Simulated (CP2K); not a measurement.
# Core excitations of 1,3-dioxolane

Aim: the absorption lines of gas-phase 1,3-dioxolane (C K edge), atom by atom, and how they depend on functional, basis and the core-level correction.

Method: linear-response TDDFT with core-valence separation, all-electron GAPW, in CP2K 2026.2.

## 1. Set-up

Bond lengths: C1–C2 1.504 Å, C2–O3 1.426 Å, O3–C4 1.431 Å, C1–O5 1.426 Å, C4–O5 1.431 Å, C1–H6 1.095 Å, C1–H7 1.093 Å, C2–H8 1.095 Å, C2–H9 1.093 Å, C4–H10 1.094 Å, C4–H11 1.094 Å. Angles: C1–C2–O3 103.3°, C1–C2–H8 111.6°, C1–C2–H9 113.5°, O3–C2–H8 108.1°, O3–C2–H9 110.8°, H8–C2–H9 109.4°, C2–C1–O5 103.3°, C2–C1–H6 111.6°, C2–C1–H7 113.5°, O5–C1–H6 108.1°, O5–C1–H7 110.8°, H6–C1–H7 109.4°, C2–O3–C4 104.3°, O3–C4–O5 110.3°.

## 2. Relaxing the start structure

The start structure is a rough guess, built from the bonding pattern.

Contents of run.inp:

```
&GLOBAL
  PROJECT mol
  RUN_TYPE GEO_OPT
  PRINT_LEVEL LOW
  PREFERRED_DIAG_LIBRARY SCALAPACK
&END GLOBAL
&MOTION
  &GEO_OPT
    OPTIMIZER BFGS
    MAX_ITER 60
    MAX_FORCE 6.0E-4
    MAX_DR 6.0E-3
    RMS_DR 3.0E-3
  &END GEO_OPT
&END MOTION
&FORCE_EVAL
  &DFT
    BASIS_SET_FILE_NAME BASIS_MOLOPT_UZH
    POTENTIAL_FILE_NAME POTENTIAL_UZH
    CHARGE 0
    &MGRID
      CUTOFF 320
      REL_CUTOFF 40
    &END MGRID
    &SCF
      EPS_SCF 1.0E-6
      MAX_SCF 60
    &END SCF
    &XC
      &XC_FUNCTIONAL PBE
      &END XC_FUNCTIONAL
    &END XC
  &END DFT
  &SUBSYS
    &CELL
      ABC 11 11 11
      PERIODIC XYZ
    &END CELL
    &TOPOLOGY
      &CENTER_COORDINATES
      &END CENTER_COORDINATES
    &END TOPOLOGY
    &COORD
      C    -0.389200    1.002100    0.098100
      C    -1.004600   -0.369900    0.138300
      O     0.109300   -1.220800    0.402500
      C     1.217900   -0.552400   -0.206600
      O     0.854200    0.783800   -0.565900
      H    -0.175500    1.377500    1.104800
      H    -0.994400    1.734600   -0.441500
      H    -1.424600   -0.651800   -0.833400
      H    -1.769900   -0.480800    0.910400
      H     2.053300   -0.527100    0.499500
      H     1.523400   -1.095000   -1.106200
    &END COORD
    &KIND C
      BASIS_SET TZV2P-MOLOPT-PBE-GTH-q4
      POTENTIAL GTH-PBE-q4
    &END KIND
    &KIND O
      BASIS_SET TZV2P-MOLOPT-PBE-GTH-q6
      POTENTIAL GTH-PBE-q6
    &END KIND
    &KIND H
      BASIS_SET TZV2P-MOLOPT-PBE-GTH-q1
      POTENTIAL GTH-PBE-q1
    &END KIND
  &END SUBSYS
&END FORCE_EVAL
```

On the command line:

```console
$ OMP_NUM_THREADS=2 cp2k.psmp -i run.inp -o run.out
```

Numbers of over 12 decimals in the logs are rounded to 6 here.

What it wrote:

```text
 [... set-up and first SCF ...]
    13 DIIS/Diag.  0.26E-05    0.8     0.00000088       -52.6467391064 -2.39E-12
  *** SCF run converged in    13 steps ***
  Electronic density on regular grids:        -30.0000000003       -0.0000000003
  Core density on regular grids:               29.9999999984       -0.0000000016
  Total charge density on r-space grids:       -0.0000000019
  Total charge density g-space grids:          -0.0000000019
  Overlap energy of the core charge distribution:               1.74823e-06
[...]
Total charge density on r-space grids:        0.0000001347
  Total charge density g-space grids:           0.0000001347
  Overlap energy of the core charge distribution:               1.43514e-06
  Self energy of the core charge distribution:               -131.516304
  Core Hamiltonian energy:                                     39.221857
  Hartree energy:                                              54.044354
  Exchange-correlation energy:                                -14.399554
  Total energy:                                               -52.649645
 ENERGY| Total FORCE_EVAL ( QS ) energy [hartree]            -52.649645
```

Elapsed: 1.9 min, on 2 threads of Arm Neoverse V1, shared host; peak memory 0.74 GiB.

The optimisation converged. Bond lengths (Å): C1–C2 1.520, C1–O5 1.443, C2–O3 1.441, O3–C4 1.433, C4–O5 1.438, C–H 1.096 to 1.104.

## 3. C K edge, PBEh(45%), aug-cc-pVDZ

One atom of each bonding pattern is excited: C1 (bonded to C, O and 2 H), counted 2 times and C4 (bonded to 2 O and 2 H).

Contents of run.inp:

```
&GLOBAL
  PROJECT mol
  RUN_TYPE ENERGY
  PRINT_LEVEL LOW
  PREFERRED_DIAG_LIBRARY SCALAPACK
&END GLOBAL
&FORCE_EVAL
  &DFT
    BASIS_SET_FILE_NAME EMSL_BASIS_SETS
    POTENTIAL_FILE_NAME POTENTIAL
    AUTO_BASIS RI_XAS MEDIUM
    CHARGE 0
    &MGRID
      CUTOFF 300
      REL_CUTOFF 50
      NGRIDS 5
    &END MGRID
    &QS
      METHOD GAPW
    &END QS
    &POISSON
      PERIODIC NONE
      PSOLVER WAVELET
    &END POISSON
    &SCF
      SCF_GUESS ATOMIC
      EPS_SCF 1.0E-07
      MAX_SCF 60
    &END SCF
    &XC
      &XC_FUNCTIONAL
        &HYB_GGA_XC_PBEH
          _BETA 0.45
        &END HYB_GGA_XC_PBEH
      &END XC_FUNCTIONAL
      &HF
        FRACTION 0.45
        &MEMORY
          MAX_MEMORY 3600
        &END MEMORY
      &END HF
    &END XC
    &XAS_TDP
      &DONOR_STATES
        DEFINE_EXCITED BY_INDEX
        ATOM_LIST 1 4
        STATE_TYPES 1s 1s
        N_SEARCH 5
        LOCALIZE
      &END DONOR_STATES
      TAMM_DANCOFF T
      N_EXCITED 30
      GRID C 150 200
      &KERNEL
        RI_REGION 3
        &XC_FUNCTIONAL
          &HYB_GGA_XC_PBEH
            _BETA 0.45
          &END HYB_GGA_XC_PBEH
        &END XC_FUNCTIONAL
        &EXACT_EXCHANGE
          FRACTION 0.45
        &END EXACT_EXCHANGE
      &END KERNEL
    &END XAS_TDP
    &LOCALIZE
    &END LOCALIZE
  &END DFT
  &SUBSYS
    &CELL
      ABC 12 12 12
      PERIODIC NONE
    &END CELL
    &TOPOLOGY
      &CENTER_COORDINATES
      &END CENTER_COORDINATES
    &END TOPOLOGY
    &COORD
      C    -0.404790    1.016963    0.096744
      C    -1.014256   -0.375265    0.140654
      O     0.131605   -1.197587    0.437828
      C     1.243575   -0.560080   -0.203637
      O     0.858884    0.779757   -0.557714
      H    -0.251937    1.417864    1.114062
      H    -0.964352    1.740119   -0.508616
      H    -1.454818   -0.651398   -0.833596
      H    -1.751239   -0.525990    0.938310
      H     2.083251   -0.563885    0.512056
      H     1.524078   -1.080497   -1.136090
    &END COORD
    &KIND C
      BASIS_SET aug-cc-pVDZ
      POTENTIAL ALL
    &END KIND
    &KIND O
      BASIS_SET aug-cc-pVDZ
      POTENTIAL ALL
    &END KIND
    &KIND H
      BASIS_SET aug-cc-pVDZ
      POTENTIAL ALL
    &END KIND
  &END SUBSYS
&END FORCE_EVAL
```

What it wrote:

```text
[banner, memory and clock lines left out]
 [... set-up lines ...]
 [... banner ...]
 TOTAL NUMBERS AND MAXIMUM NUMBERS
  Total number of            - Atomic kinds:                                   3
                             - Atoms:                                         11
                             - Shell sets:                                    70
                             - Shells:                                        75
                             - Primitive Cartesian functions:                127
                             - Cartesian basis functions:                    179
                             - Spherical basis functions:                    169
  Maximum angular momentum of the orbital basis functions:                     2
 SCF PARAMETERS         Density guess:                                    ATOMIC
                        max_scf:                                              60
                        max_scf_history:                                       0
                        max_diis:                                              4
                        eps_scf:                                        1.00E-07
                        eps_scf_history:                                0.00E+00
                        eps_diis:                                       1.00E-01
                        eps_eigval:                                     1.00E-05
                        level_shift [a.u.]:                             0.000000
                        Mixing method:                           DIRECT_P_MIXING
                        No outer SCF
 Extrapolation method: initial_guess
 Number of electrons:                                                         40
 Number of occupied orbitals:                                                 20
 Number of molecular orbitals:                                                20
 Number of orbital functions:                                                169
 Number of independent orbital functions:                                    169
 SCF WAVEFUNCTION OPTIMIZATION
  Step     Update method      Time    Convergence         Total energy    Change
     1 P_Mix/Diag. 0.40E+00   11.6     0.53655126      -269.3559030189 -2.69E+02
     2 P_Mix/Diag. 0.40E+00    2.5     0.31467023      -268.6665961295  6.89E-01
     3 P_Mix/Diag. 0.40E+00    2.5     0.19131248      -268.3704726837  2.96E-01
     4 P_Mix/Diag. 0.40E+00    2.5     0.11699579      -268.2369774806  1.33E-01
     5 P_Mix/Diag. 0.40E+00    2.5     0.07166914      -268.1732655098  6.37E-02
     6 DIIS/Diag.  0.39E-02    2.5     0.04574709      -268.1411149067  3.22E-02
     7 DIIS/Diag.  0.48E-03    2.5     0.00086350      -268.1019218224  3.92E-02
     8 DIIS/Diag.  0.37E-03    2.5     0.00020079      -268.1019224678 -6.45E-07
     9 DIIS/Diag.  0.20E-03    2.5     0.00007528      -268.1019225327 -6.50E-08
    10 DIIS/Diag.  0.37E-04    2.4     0.00002795      -268.1019225683 -3.56E-08
    11 DIIS/Diag.  0.35E-05    2.6     0.00000220      -268.1019225727 -4.38E-09
    12 DIIS/Diag.  0.17E-05    2.5     0.00000078      -268.1019225727 -4.09E-11
    13 DIIS/Diag.  0.14E-05    2.5     0.00000057      -268.1019225727 -2.56E-12
    14 DIIS/Diag.  0.56E-06    2.5     0.00000020      -268.1019225727 -1.19E-12
    15 DIIS/Diag.  0.41E-07    2.5     0.00000003      -268.1019225727 -3.41E-13
  *** SCF run converged in    15 steps ***
  Electronic density on regular grids:        -30.6795040628        9.3204959372
  Core density on regular grids:               40.0000000000       -0.0000000000
  Hard and soft densities (Lebedev):         -184.5458775470     -175.2253812701
  Total Rho_soft + Rho1_hard - Rho1_soft      -40.0000003398
  Total charge density (r-space):              -0.0000003398
  Total Rho_soft + Rho0_soft (g-space):        -0.0000004173
  Overlap energy of the core charge distribution:               4.01269e-06
  Self energy of the core charge distribution:               -241.621324
  Core Hamiltonian energy:                                    -32.028798
  Hartree energy:                                              81.281878
  Exchange-correlation energy:                                 -8.756426
  Hartree-Fock Exchange energy:                               -15.354227
  GAPW| Exc from hard and soft atomic rho1:                   -11.298052
  GAPW| local Eh = 1 center integrals:                        -40.324978
  Total energy:                                              -268.101923
  !===========================================================================!
  !                              XAS TDP                                      !
  !    Starting TDDFPT driven X-rays absorption spectroscopy calculations     !
  !===========================================================================!
  # Create and initialize the XAS_TDP environment
 LOCALIZE| The spread relative to a set of orbitals is computed
 LOCALIZE| Orbitals to be localized: Those with index between          1 and        5
 LOCALIZE| Spread defined by the Berry phase operator
 LOCALIZE| Optimal unitary transformation generated by Jacobi algorithm
  XAS_TDP| Reference calculation: Restricted Closed-Shell Kohn-Sham
  XAS_TDP| Tamm-Dancoff Approximation (TDA): On
  XAS_TDP| Transition Dipole Representation: VELOCITY
  XAS_TDP| EPS_PGF_XAS: 1.0E-05 (= EPS_PGF_ORB)
  XAS_TDP| EPS_FILTER: 1.0E-10
  XAS_TDP| Radial Grid(s) Info: Kind,  na,  nr
                                   C, 150, 200
  XAS_TDP| RI Region's Radius:  3.00 Ang
  XAS_TDP| XC Kernel Functional(s) used for the kernel:
 [... set-up lines ...]
  XAS_TDP| Exact Exchange Kernel: Yes
  EXACT_EXCHANGE| Scale: 0.450
  EXACT_EXCHANGE| Potential : Coulomb
  EXACT_EXCHANGE| EPS_SCREENING: 1.0E-08
  XAS_TDP| Overlap matrix occupation:  1.00
  # Localizing core orbitals for better identification
    Spread Functional     sum_in -w_i ln(|z_in|^2)    sum_in w_i(1-|z_in|^2)
                          sum_in w_i(1-|z_in|^2)/n
    Initial Spread (Berry) :                 1.7701430610        1.7406338302
                                             0.3481267660
    Localization by iterative Jacobi rotation
    Localization  for spin   1 converged in      2 iterations
    Spread Functional     sum_in -w_i ln(|z_in|^2)    sum_in w_i(1-|z_in|^2)
                          sum_in w_i(1-|z_in|^2)/n
    Total Spread (Berry) :                   0.4020532170        0.4016089674
                                             0.0803217935
  # Diagonalize localized MOs wrt the KS matrix in the subspace of each excited
    atom for better donor state identification.
  # Assign the relevant subset of the    5  lowest energy MOs to excited atoms
                    Associated    Associated        Distance to   MO spread (Ang^2)
  Spin  MO index    atom index     atom kind    MO center (Ang)   -w_i ln(|z_ij|^2)
     1         3             4             C          1.088E-04           2.754E-02
     1         5             1             C          8.658E-05           2.755E-02
  # Integrating the xc kernel on the atomic grids ...
      Excited atom, natoms in RI_REGION:
                 1                   10
                 4                    9
  # Computing the RI 3-center Coulomb integrals ...
  # Computing the RI 3-center Exchange integrals for batch    1(/   1) of 2 atoms of kind: C
  # Start of calculations for donor state of type 1s for atom   1 of kind C
    The following localized MO(s) have been associated with the donor state(s)
    based on the overlap with the components of a minimal STO basis:
                                             Spin   MO index     overlap(sum)
                                                1          5          0.99364
    The next best overlap for spin 1 is 0.00000 for MO with index    1
    Mulliken population analysis retricted to the associated MO(s) yields:
                                                  Spin  MO index     charge
                                                     1         5      0.994
    Calculations done:
    First singlet XAS excitation energy (eV):                285.189825
  # Start of calculations for donor state of type 1s for atom   4 of kind C
    The following localized MO(s) have been associated with the donor state(s)
    based on the overlap with the components of a minimal STO basis:
                                             Spin   MO index     overlap(sum)
                                                1          3          0.99655
    The next best overlap for spin 1 is 0.00000 for MO with index    1
    Mulliken population analysis retricted to the associated MO(s) yields:
                                                  Spin  MO index     charge
                                                     1         3      0.997
    Calculations done:
    First singlet XAS excitation energy (eV):                286.356777
  !===========================================================================!
  !     End of TDDFPT driven X-rays absorption spectroscopy calculations      !
  !===========================================================================!
 ENERGY| Total FORCE_EVAL ( QS ) energy [hartree]           -268.101923
```

Wall time 58 s (2 threads); peak memory 1.6 GiB; 1.7 min of CPU time.

169 basis functions. The leading line of an atom is its first one with 35 % of the strongest within 2.5 eV of its lowest line over the strength cut. The first lines with a strength over 0.0015, states within 0.01 eV together:

```
                                atom  energy (eV)  states  strength, one atom
C1 (bonded to C, O and 2 H), 2 alike       285.19       1              0.0271
                                           285.44       1              0.0218
                                           285.83       1              0.0227
                                           286.47       1              0.0017
                                           286.75       1              0.0042
                                           287.09       1              0.0065
                                           287.21       1              0.0044
          C4 (bonded to 2 O and 2 H)       286.36       1              0.0484
                                           286.40       1              0.0224
                                           287.10       1              0.0240
                                           287.72       1              0.0127
                                           288.10       1              0.0027
                                           288.17       1              0.0044
                                           288.62       1              0.0042
```

On this uncorrected scale the thresholds (GW2X ionisation energy less its shift, from the run below) lie at C1 287.4 and C4 288.5 eV; lines above them are discretised continuum.

Broadened with Gaussians of full width 0.5 eV, alike atoms added (oscillator strength per eV; rows of zeros left out):

```
E (eV)    sum     C1     C4
284.50  0.001  0.001  0.000
284.75  0.013  0.013  0.000
285.00  0.078  0.078  0.000
285.25  0.155  0.155  0.000
285.50  0.139  0.139  0.000
285.75  0.113  0.111  0.002
286.00  0.095  0.065  0.030
286.25  0.130  0.017  0.113
286.50  0.126  0.015  0.111
286.75  0.066  0.027  0.039
287.00  0.083  0.041  0.042
287.25  0.073  0.037  0.037
287.50  0.038  0.016  0.022
287.75  0.055  0.029  0.027
288.00  0.114  0.093  0.021
288.25  0.171  0.156  0.015
288.50  0.118  0.102  0.016
288.75  0.054  0.024  0.030
289.00  0.052  0.007  0.045
289.25  0.065  0.012  0.053
289.50  0.067  0.019  0.048
289.75  0.037  0.017  0.021
290.00  0.022  0.008  0.015
290.25  0.031  0.009  0.022
290.50  0.045  0.029  0.016
290.75  0.057  0.048  0.009
291.00  0.043  0.036  0.007
291.25  0.025  0.020  0.005
291.50  0.012  0.009  0.004
291.75  0.010  0.007  0.003
292.00  0.019  0.014  0.005
292.25  0.022  0.015  0.006
292.50  0.032  0.029  0.002
292.75  0.043  0.041  0.002
293.00  0.032  0.021  0.011
```

(Part 1 of 3 ends here.)

[Banner, clock and machine lines of the logs are left out without a mark of their own.]

[Logs are printed without paths, hosts, clocks, repeated set-up lines and the standing remarks that a program may print on its own settings, such as how far it seeks lower states.]

[Hosts, paths, dates, database ids (printed as entryN), source tags and the programs' standing remarks are cut or masked in the printed files.]
